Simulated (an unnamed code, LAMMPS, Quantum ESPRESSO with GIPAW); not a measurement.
# Ge10Na4O22: from melt to NMR spectrum

Wanted: shieldings and quadrupolar couplings for each kind of site. The system is a germanate glass of 36 atoms, Ge10Na4O22.

## (1) A classical quench

A disordered network takes many picoseconds of dynamics to form, which is cheap only with a classical potential.

10 GeO2 and 2 Na2O are placed at random in a cube, melted at 3000 K and cooled at 100 K/ps under a pair potential with partial charges, then annealed from 600 K and put through a short minimisation. The parameters are a working set for making starting structures, not a validated force field for this composition.

glass.data reads:

```
glass

36 atoms
3 atom types

0 8.1332 xlo xhi
0 8.1332 ylo yhi
0 8.1332 zlo zhi

Masses

1 72.630 # Ge
2 22.990 # Na
3 15.999 # O

Atoms # charge

1 1 2.4000 2.3516 7.2924 6.7555
2 1 2.4000 4.8496 3.1701 1.8994
3 1 2.4000 8.0979 6.7772 1.8538
4 1 2.4000 7.6908 2.7622 6.5017
5 1 2.4000 1.3723 4.3014 4.2870
6 1 2.4000 0.3758 0.9231 3.9114
7 1 2.4000 5.7804 3.8166 5.2766
8 1 2.4000 5.5668 6.6540 5.4070
9 1 2.4000 6.7530 5.2900 6.6332
10 1 2.4000 0.8544 3.4534 7.8433
11 2 0.6000 6.8614 1.7905 5.1851
12 2 0.6000 2.2654 5.2634 2.8279
13 2 0.6000 5.9808 7.2378 7.6009
14 2 0.6000 3.5034 1.7313 2.0343
15 3 -1.2000 4.6301 7.6417 1.7860
16 3 -1.2000 6.3647 0.6710 3.6671
17 3 -1.2000 0.4876 1.6878 2.0849
18 3 -1.2000 0.4757 7.8763 6.7137
19 3 -1.2000 0.7138 1.4297 7.9690
20 3 -1.2000 7.5776 2.6458 0.8444
21 3 -1.2000 0.9134 3.5744 2.0197
22 3 -1.2000 5.0648 1.4771 7.0888
23 3 -1.2000 2.5017 6.5202 4.0436
24 3 -1.2000 4.5493 4.7237 0.5618
[... 9 lines left out ...]
34 3 -1.2000 2.2588 7.1455 0.6425
35 3 -1.2000 2.2464 1.7229 0.7110
36 3 -1.2000 0.4081 7.0310 4.1919
```

in.glass reads:

```
units metal
atom_style charge
boundary p p p
read_data glass.data
pair_style hybrid/overlay coul/dsf 0.25 8.0 pedone 5.5
pair_coeff * * coul/dsf
pair_coeff 1 1 pedone 0 1 1 20 # Ge-Ge
pair_coeff 1 2 pedone 0 1 1 20 # Ge-Na
pair_coeff 1 3 pedone 0.158118 2.29423 2.261313 5 # Ge-O
pair_coeff 2 2 pedone 0 1 1 20 # Na-Na
pair_coeff 2 3 pedone 0.023363 1.763867 3.006315 5 # Na-O
pair_coeff 3 3 pedone 0.042395 1.379316 3.618701 22 # O-O
neigh_modify every 1 delay 0 check yes one 4000
minimize 1e-6 1e-6 300 3000
reset_timestep 0
timestep 0.001
velocity all create 3000 1052 mom yes rot yes
thermo_style custom step temp pe press vol density
thermo 5000
fix 1 all nvt temp 3000 3000 0.1
run 20000
unfix 1
timestep 0.002
thermo 1125
dump 1 all custom 2700 quench.dump id type xs ys zs
dump_modify 1 sort id
fix 2 all nvt temp 3000 300 0.1
run 13500
unfix 2
undump 1
thermo 2500
fix 3 all npt temp 600 300 0.1 iso 1.0 1.0 1.0
run 15000
unfix 3
fix 4 all box/relax iso 0.0
minimize 1e-10 1e-8 2000 20000
write_dump all custom final.dump id type xs ys zs modify sort id
```

Run with:

```bash
> lmp -in in.glass -log none -nocite
```

Numbers of over 12 decimals in the logs are rounded to 6 here.

The log of the run:

```text
LAMMPS
  orthogonal box = (0 0 0) to (8.1332 8.1332 8.1332)
  36 atoms
   Step          Temp          E_pair         E_mol          TotEng         Press
         0   0             -161.86636      0             -161.86636      405169.21
        68   0             -508.78455      0             -508.78455     -13327.236
Minimization stats:
  Stopping criterion = linesearch alpha is zero
  Energy initial, next-to-last, final =
     -161.866359142281  -508.784548039824  -508.784548039824
   Step          Temp          PotEng         Press          Volume        Density
         0   3000          -508.78455      13618.415      538.00258      3.6119265
      5000   2532.0483     -507.35249      6233.5038      538.00258      3.6119265
     10000   4103.0387     -505.28596     -12253.885      538.00258      3.6119265
     15000   2831.6255     -503.98447     -11916.666      538.00258      3.6119265
     20000   2813.0637     -501.64917     -25528.918      538.00258      3.6119265
   Step          Temp          PotEng         Press          Volume        Density
     20000   2813.0637     -501.64917     -25528.918      538.00258      3.6119265
     20250   3196.3155     -503.79538      7264.788       538.00258      3.6119265
     21375   2553.3766     -501.11132      21952.222      538.00258      3.6119265
     22500   2400.0381     -502.07487     -17719.73       538.00258      3.6119265
     23625   2473.4274     -506.49779     -21105.44       538.00258      3.6119265
     24750   1552.7275     -510.44128     -22278.363      538.00258      3.6119265
     25875   1761.7882     -507.24215     -23928.162      538.00258      3.6119265
     27000   1712.97       -511.33603     -25563.358      538.00258      3.6119265
     28125   1308.5454     -512.27236      16104.156      538.00258      3.6119265
     29250   1128.5661     -513.53673      51789.771      538.00258      3.6119265
     30375   913.76151     -515.68594     -23585.492      538.00258      3.6119265
     31500   580.91301     -516.03479     -35115.016      538.00258      3.6119265
     32625   454.63916     -517.63631      2760.1238      538.00258      3.6119265
     33500   249.20605     -518.56558     -11836.04       538.00258      3.6119265
   Step          Temp          PotEng         Press          Volume        Density
     33500   249.20605     -518.56558     -11836.04       538.00258      3.6119265
     35000   595.01358     -517.57726     -4742.0559      521.62126      3.7253577
     37500   671.66454     -517.05529      20812.169      532.65608      3.6481809
     40000   446.54217     -517.21851      35054.932      511.68686      3.7976855
     42500   477.3683      -518.51604      8599.5381      507.35166      3.8301358
     45000   392.36553     -518.21776     -4777.1744      506.91158      3.833461
     47500   359.80419     -518.14657     -14084.757      531.49304      3.6561641
     48500   323.14492     -518.60273      16609.861      501.58865      3.8741422
WARNING: Energy due to 1 extra global DOFs will be included in minimizer energies
   Step          Temp          PotEng         Press          Volume        Density
     48500   323.14492     -518.60273      16609.861      501.58865      3.8741422
     48530   323.14492     -518.64126      5642.6776      504.93792      3.8484449
Minimization stats:
  Stopping criterion = energy tolerance
  Energy initial, next-to-last, final =
     -518.602725891551  -518.641255788594   -518.64125581019
```

## (2) DFT relaxation

Shieldings move by ppm for hundredths of an ångström, so the atoms must first be relaxed by DFT. Cell and atoms are free.

This step: DFT, PBE, plane waves, PAW, scalar-relativistic, relaxation; PAW set soft_1 (unnamed code).

input.yaml reads:

```yaml
crystal:
  lattice:
    - [7.9630479251, 0.0, 0.0]
    - [0.0, 7.9630479251, 0.0]
    - [0.0, 0.0, 7.9630479251]
  atoms:
    - { symbol: Ge, position: [0.378273, 0.93678, 0.192746] }
    - { symbol: Ge, position: [0.004051, 0.569794, 0.7718] }
    - { symbol: Ge, position: [0.929505, 0.470728, 0.182395] }
    - { symbol: Ge, position: [0.973048, 0.853873, 0.259544] }
    - { symbol: Ge, position: [0.502281, 0.526129, 0.240179] }
    - { symbol: Ge, position: [0.009786, 0.937991, 0.65217] }
    - { symbol: Ge, position: [0.414715, 0.58832, 0.664811] }
    - { symbol: Ge, position: [0.780459, 0.236777, 0.728588] }
    - { symbol: Ge, position: [0.43451, 0.000475, 0.613656] }
    - { symbol: Ge, position: [0.466837, 0.254086, 0.92753] }
    - { symbol: Na, position: [0.036372, 0.149161, 0.02959] }
    - { symbol: Na, position: [0.71003, 0.123094, 0.30291] }
    - { symbol: Na, position: [0.207598, 0.290557, 0.471668] }
    - { symbol: Na, position: [0.671832, 0.792366, 0.939747] }
    - { symbol: O, position: [0.948233, 0.768991, 0.776103] }
    - { symbol: O, position: [0.96094, 0.12355, 0.744617] }
    - { symbol: O, position: [0.436062, 0.01284, 0.388007] }
    - { symbol: O, position: [0.817609, 0.906182, 0.131229] }
    - { symbol: O, position: [0.929577, 0.922121, 0.456746] }
    - { symbol: O, position: [0.163269, 0.916714, 0.190312] }
    - { symbol: O, position: [0.436412, 0.063191, 0.032028] }
    - { symbol: O, position: [0.200317, 0.556822, 0.678936] }
    - { symbol: O, position: [0.715705, 0.49943, 0.204995] }
    - { symbol: O, position: [0.85589, 0.4379, 0.67822] }
    - { symbol: O, position: [0.470991, 0.530571, 0.458931] }
    - { symbol: O, position: [0.219853, 0.932346, 0.62093] }
    - { symbol: O, position: [0.999964, 0.641115, 0.29497] }
    - { symbol: O, position: [0.979936, 0.281501, 0.264367] }
    - { symbol: O, position: [0.008471, 0.491975, 0.978888] }
    - { symbol: O, position: [0.694792, 0.237362, 0.924803] }
    - { symbol: O, position: [0.49454, 0.791946, 0.691671] }
    - { symbol: O, position: [0.499813, 0.457764, 0.820702] }
    - { symbol: O, position: [0.650749, 0.116108, 0.612602] }
    - { symbol: O, position: [0.363188, 0.177616, 0.747161] }
    - { symbol: O, position: [0.407728, 0.38464, 0.103898] }
    - { symbol: O, position: [0.448426, 0.731822, 0.176364] }
  symmetry: { detect: false }
kpoints:
  mp_grid: { grid: [2, 2, 2] }
scf:
  occupations: { method: fermi_dirac, width: 0.05 }
hamiltonian:
  xc: pbe
  pseudopotentials: { kind: paw, paw: { folder: soft_1 } }
output:
  forces: true
  stress: true
relax:
  f_tol: 0.04
  max_steps: 160
  escape_saddle: false
  cell: { stress_tol: 0.4, fix: [] }
```

Run with:

```bash
> dft run input.yaml --threads 4 --pin off --max-ram 14336MiB --backend cpu --events-out ev --progress --plain --runs-dir out
```

The log of the run:

```text
Engine: dft, aarch64-unknown-linux-gnu
Pseudopotentials: kind: paw
Pseudopotential: Ge, paw, valence charge 14, recommended cutoff 420 eV (normal), soft_1/Ge.paw
Pseudopotential: Na, paw, valence charge 9, recommended cutoff 420 eV (normal), soft_1/Na.paw
Pseudopotential: O, paw, valence charge 6, recommended cutoff 420 eV (normal), soft_1/O.paw
Functional definition: PBE
  parameter kappa = 0.804
  parameter beta = 0.066725
  exchange = pbe_x(kappa = kappa, mu = beta*pi^2/3)
  correlation = pbe_c(beta = beta)
Crystal: 36 atoms, lattice volume = 504.938 Å³
Basis set: ecut = 420 eV, 9843 PW (Γ), exchange–correlation on 108×108×108 points (8 copies of the dense FFT grid, shifted against one another)
Bands: 190, of which v1, the nominal top of the filled ones, is band 154 counted from 1 (153 counted from 0)
Symmetry: 1 space group operations
k-points: 8
Non-local potential: Ge, projectors of the file, l = 0: 2, l = 1: 2, l = 2: 3, l = 3: 1
Non-local potential: Na, projectors of the file, l = 0: 3, l = 1: 2, l = 2: 1
Non-local potential: O, projectors of the file, l = 0: 2, l = 1: 2, l = 2: 1
PAW form: soft (Blöchl's): semilocal exchange-correlation on the pseudo side does not see the compensation charge
PAW one-centre angular grid: Ge, 590 points (default); XC on 64 Gauss nodes
PAW one-centre angular grid: Na, 110 points (default); XC on 64 Gauss nodes
PAW one-centre angular grid: O, 110 points (default); XC on 64 Gauss nodes
Initial density: superposition of atomic densities (chi_scale 0.1, normalization cell, long waves kept (reshape's long-wave potential 0.34 eV rms))
Initial wavefunctions: pseudopotential atomic-orbital guess
Functional: x = pbe(κ = 0.804, μ = 0.219515), c = pbe(β = 0.066725)
SCF iter   1: F=—  HF=-61391.314933 eV  |F-HF|=—  |Δ(HF+E_count)|=         —  Δρ=1.01e-1  dr2=3.77e1  ethr=3.10e-3  ⟨swp⟩=6.0  Hψ=5676  notcnv=0  defer=45
preconditioner: auto → Resta (q_TF=auto, 2.513 Å⁻¹)  ε∞=2.6  [insulator: Δε(μ)=2.445 eV  Ē_g=22.610 eV  σ=0.050 eV  W_gap=1.00  n_scr=146 (ndim 8)  ℏωp=28.6 eV  f_vac=0.096  D(μ)=0.00/eV (n_scr^D=0)  ε∞_Penn≈2.6]
SCF iter   2: F=—  HF=-61380.604181 eV  |F-HF|=—  |Δ(HF+E_count)|=    1.07e1  Δρ=4.40e-2  dr2=6.06e0  ethr=3.10e-3  ⟨swp⟩=3.0  Hψ=3065  notcnv=0  defer=247
SCF iter   3: F=—  HF=-61379.060198 eV  |F-HF|=—  |Δ(HF+E_count)|=    1.54e0  Δρ=1.56e-2  dr2=1.35e0  ethr=1.97e-3  ⟨swp⟩=3.0  Hψ=2190  notcnv=0  defer=247
SCF iter   4: F=—  HF=-61378.789029 eV  |F-HF|=—  |Δ(HF+E_count)|=   2.71e-1  Δρ=5.44e-3  dr2=1.46e-1  ethr=4.38e-4  ⟨swp⟩=2.6  Hψ=2299  notcnv=0  defer=242
SCF iter   5: F=—  HF=-61378.789190 eV  |F-HF|=—  |Δ(HF+E_count)|=   1.61e-4  Δρ=2.67e-3  dr2=3.15e-2  ethr=4.75e-5  ⟨swp⟩=2.5  Hψ=2303  notcnv=0  defer=238
SCF iter   6: F=—  HF=-61378.797633 eV  |F-HF|=—  |Δ(HF+E_count)|=   8.44e-3  Δρ=1.15e-3  dr2=5.73e-3  ethr=1.02e-5  ⟨swp⟩=2.0  Hψ=2003  notcnv=0  defer=238
SCF iter   7: F=—  HF=-61378.799095 eV  |F-HF|=—  |Δ(HF+E_count)|=   1.46e-3  Δρ=2.50e-4  dr2=3.55e-4  ethr=1.86e-6  ⟨swp⟩=2.0  Hψ=2776  notcnv=0  defer=238
SCF iter   8: F=—  HF=-61378.799507 eV  |F-HF|=—  |Δ(HF+E_count)|=   4.12e-4  Δρ=1.11e-4  dr2=6.02e-5  ethr=1.15e-7  ⟨swp⟩=2.0  Hψ=2488  notcnv=0  defer=238
SCF iter   9: F=—  HF=-61378.800304 eV  |F-HF|=—  |Δ(HF+E_count)|=   7.97e-4  Δρ=6.42e-5  dr2=1.83e-5  ethr=1.96e-8  ⟨swp⟩=2.0  Hψ=2085  notcnv=0  defer=238
SCF iter  10: F=—  HF=-61378.800309 eV  |F-HF|=—  |Δ(HF+E_count)|=   5.71e-6  Δρ=2.15e-5  dr2=2.28e-6  ethr=5.95e-9  ⟨swp⟩=2.0  Hψ=2482  notcnv=0  defer=238
SCF iter  11: F=—  HF=-61378.800311 eV  |F-HF|=—  |Δ(HF+E_count)|=   1.46e-6  Δρ=7.04e-6  dr2=2.65e-7  ethr=7.39e-10  ⟨swp⟩=2.0  Hψ=1834  notcnv=0  defer=238
SCF iter  12: F=—  HF=-61378.800311 eV  |F-HF|=—  |Δ(HF+E_count)|=   3.47e-7  Δρ=5.63e-6  dr2=1.34e-7  ethr=3.25e-11  ⟨swp⟩=5.0  Hψ=5018  notcnv=0
[...]
Internal energy: -61383.117600 eV  (E = F + TS)
E sigma→0 (E₀):  -61383.117600 eV
Fermi energy:    5.047630 eV
--- Per-component energies (eV) ---
  E_band       = -3273.716159
  E_kinetic    = 5083.338034
  E_local      = -41677.471005  (includes V_loc(G=0)·N_el)
  E_nonlocal   = 4523.374257
  E_hartree    = 18015.115680
  E_xc         = -2417.490827
  E_vxc        = -2825.474259  (∫ρ·V_xc dr)
  E_paw        = -24973.371952  (= ΣΔE_a)
  E_vpaw       = -4407.726793  (= ΣTr[D̂ρ^β])
  E_aug_tail   = 0.016991  (compensation charges beyond the density's cutoff)
  E_ewald      = -19936.628777
  E_smearing   = -0.000000  (= −TS)
  E_closure    = -0.000000  (closes the sum)
  Σ components = -61383.117600   (vs F -61383.117600, Δ=0.00e0)
--- Forces (eV/Å), atoms counted from 1 ---
  atom   1  Ge     0.00241826     0.00431738    -0.00311285
  atom   2  Ge     0.00370433     0.01238165     0.03165068
  atom   3  Ge    -0.01651011     0.02128220    -0.03349474
  atom   4  Ge    -0.00335958     0.01191957     0.01265546
  atom   5  Ge    -0.02104680    -0.00615920     0.02771850
  atom   6  Ge    -0.00166647    -0.00178135    -0.00123982
  atom   7  Ge    -0.03016807    -0.00238554    -0.02477305
  atom   8  Ge    -0.00834849    -0.00438543     0.02647563
  atom   9  Ge     0.02898419    -0.00238109     0.00792848
  atom  10  Ge     0.02290853     0.03569040    -0.00211674
  atom  11  Na    -0.00444099    -0.01194383    -0.02095839
  atom  12  Na    -0.00581041    -0.00407802     0.00531178
  atom  13  Na     0.00627528     0.00491748     0.03172148
  atom  14  Na     0.00646760     0.00572532    -0.00761628
[...]
atom  32  O     -0.00324164    -0.00586566     0.00816607
  atom  33  O     -0.01098869    -0.01312680    -0.01218863
  atom  34  O      0.00060755    -0.00188728    -0.00003148
  atom  35  O      0.01031987    -0.00671311    -0.01910475
  atom  36  O      0.02492470     0.00881050     0.01351543
  max |Σ_I F_I| component: 5.57e-5 eV/Å
--- Stress (GPa, compression-positive) ---
       -0.069751       0.012734       0.052306
        0.012733      -0.066910      -0.005677
        0.052306      -0.005677      -0.050370
  P = ⅓ Tr σ = -0.0623 GPa (-0.623 kbar)
--- Relaxed structure (13 steps of the walk, 13 accepted, 2 SCFs on fresh bases) ---
  F+E_penalty+E_count = -61383.11759988 eV   max|allowed force component| = 3.569e-2 eV/Å   (the final SCF, on the basis selected at the relaxed cell)
  cell:  # Å, volume = 520.5669 Å³
    - [8.333294, -0.268865, 0.354284]
    - [-0.268865, 7.895260, -0.150511]
    - [0.354284, -0.150511, 7.938348]
  atoms:
    - { symbol: Ge, position: [0.381588, 0.944664, 0.225193] }
    - { symbol: Ge, position: [0.00544194, 0.538687, 0.750671] }
    - { symbol: Ge, position: [0.900468, 0.488536, 0.165162] }
    - { symbol: Ge, position: [0.989321, 0.864885, 0.248275] }
    - { symbol: Ge, position: [0.504224, 0.542546, 0.246743] }
    - { symbol: Ge, position: [0.013465, 0.919223, 0.642822] }
    - { symbol: Ge, position: [0.409913, 0.576065, 0.670465] }
    - { symbol: Ge, position: [0.784775, 0.216105, 0.734907] }
    - { symbol: Ge, position: [0.425792, -0.00489625, 0.640349] }
    - { symbol: Ge, position: [0.479712, 0.259120, 0.951893] }
    - { symbol: Na, position: [0.057240, 0.160260, 0.018305] }
    - { symbol: Na, position: [0.721369, 0.109096, 0.313133] }
    - { symbol: Na, position: [0.152764, 0.335996, 0.394010] }
    - { symbol: Na, position: [0.672092, 0.805733, 0.944706] }
    - { symbol: O, position: [0.922310, 0.739500, 0.754289] }
    - { symbol: O, position: [0.956538, 0.099571, 0.768510] }
    - { symbol: O, position: [0.455712, 0.034144, 0.413265] }
    - { symbol: O, position: [0.863463, 0.929902, 0.110824] }
    - { symbol: O, position: [0.919281, 0.941667, 0.456069] }
    - { symbol: O, position: [0.179261, 0.988944, 0.206144] }
    - { symbol: O, position: [0.502643, 0.045834, 0.062618] }
    - { symbol: O, position: [0.198674, 0.522948, 0.639221] }
    - { symbol: O, position: [0.707083, 0.578354, 0.160479] }
    - { symbol: O, position: [0.880372, 0.397506, 0.629852] }
    - { symbol: O, position: [0.488731, 0.497626, 0.464896] }
    - { symbol: O, position: [0.218376, 0.898260, 0.606396] }
    - { symbol: O, position: [1.024585, 0.647703, 0.268952] }
    - { symbol: O, position: [0.926715, 0.300472, 0.252723] }
[...]
- { symbol: O, position: [0.480133, 0.473770, 0.836897] }
    - { symbol: O, position: [0.645371, 0.091843, 0.627707] }
    - { symbol: O, position: [0.350727, 0.147240, 0.803394] }
    - { symbol: O, position: [0.401446, 0.360113, 0.153670] }
    - { symbol: O, position: [0.408238, 0.722833, 0.191743] }
[key lines of the parts left out:]
SCF converged after 4 iterations
Free energy (F): -61383.117600 eV
```

Wall time 3.2 min (4 threads of Arm Neoverse V2, shared host); peak memory 2.3 GiB; 13 min of CPU time.

Relaxation path:

```csv
step,energy less that of the first step (eV),largest force component (eV/Å),pressure (GPa),volume (Å³)
1,0.0000,3.5306,9.32,504.94
2,-2.3936,1.5155,4.01,517.48
3,-3.6331,0.4824,-0.52,521.84
4,-3.9397,0.3364,-0.27,517.89
5,-4.0597,0.2795,-0.36,518.63
6,-4.1122,0.2584,-0.25,515.74
7,-4.1721,0.3324,0.13,515.80
8,-4.1820,0.1150,-0.02,516.86
9,-4.1904,0.1052,0.02,516.28
10,-4.2014,0.0362,0.02,516.05
11*,-4.2924,0.0348,0.20,516.05
12,-4.2987,0.0449,0.16,517.21
13,-4.2938,0.1307,-0.13,521.05
14,-4.3030,0.0352,-0.07,520.57
15*,-4.3173,0.0357,-0.06,520.57
```

Relaxation steps marked * repeat the geometry before them on a plane-wave basis chosen anew for their cell, so energy and pressure can jump there.

```csv
cell as run,before,after,change
a (Å),7.963,8.345,+4.8 %
b (Å),7.963,7.901,-0.8 %
c (Å),7.963,7.948,-0.2 %
α (°),90.00,92.26,+2.5 %
β (°),90.00,84.98,-5.6 %
γ (°),90.00,93.84,+4.3 %
volume (Å³/atom),14.03,14.46,+3.1 %
```

The atoms that moved most (Å, as changes of fractional coordinates times the final cell):

```csv
atom,dx,dy,dz,length
Na13,-0.497,0.385,-0.643,0.899
O23,-0.109,0.632,-0.368,0.740
O21,0.567,-0.159,0.269,0.648
O20,0.119,0.564,0.120,0.589
O24,0.198,-0.318,-0.369,0.526
O34,-0.076,-0.245,0.447,0.515
O28,-0.453,0.166,-0.114,0.495
O35,-0.028,-0.199,0.397,0.445
```

Final coordinates:

```xyz
36
Lattice="8.3333 -0.2689 0.3543 -0.2689 7.8953 -0.1505 0.3543 -0.1505 7.9383" Properties=species:S:1:pos:R:3 pbc="T T T"
Ge    3.0057    7.3219    1.7807
Ge    0.1665    4.1386    5.8799
Ge    7.4310    3.5902    1.5566
Ge    8.0997    6.5251    2.1912
Ge    4.1434    4.1108    2.0557
Ge    0.0928    7.1571    4.9694
Ge    3.4986    4.3371    5.3809
Ge    6.7420    1.3846    6.0795
Ge    3.7764   -0.2495    5.2349
Ge    4.2652    1.7736    7.6874
Na    0.4404    1.2471    0.1415
Na    6.0930    0.6203    2.7249
Na    1.3223    2.5524    3.1313
Na    5.7188    6.0386    7.6162
O     7.7543    5.4770    6.2033
O     8.2166    0.4133    6.4246
O     3.9348    0.0848    3.4370
O     6.9847    7.0930    1.0457
O     7.5690    7.1189    3.8044
O     1.3010    7.7287    1.5511
O     4.1985    0.2173    0.6683
O     1.7415    3.9792    5.0660
O     5.7937    4.3520    1.4374
O     7.4527    2.8069    5.2521
O     4.1036    3.7275    3.7888
O     1.7931    6.9420    4.7560
O     8.4593    4.7978    2.4005
O     7.7313    2.0851    2.2893
O     0.2926    3.5464    7.5278
O     6.0746    1.8811    7.6347
O     4.0896    6.0063    5.6649
O     4.1702    3.4855    6.7424
O     5.5758    0.4571    5.1978
O     3.1678    0.9473    6.4797
O     3.3030    2.7121    1.3079
O     3.2756    5.5683    1.5580
```

(Continued in part 2 of 3.)

[Banner, clock, file and message-heading lines were taken out of the pw.x and gipaw.x logs.]

[Logs are printed without paths, hosts, clocks, repeated set-up lines and the standing remarks that a program may print on its own settings, such as how far it seeks lower states.]

[Hosts, paths, dates, database ids (printed as entryN), source tags and the programs' standing remarks are cut or masked in the printed files.]

[Where a shifted k mesh is named, it is that of the shielding runs; field gradients and relaxations by the unnamed code can have run on the unshifted mesh.]

[This study's Quantum ESPRESSO runs used a patched development version (8.0dev).]
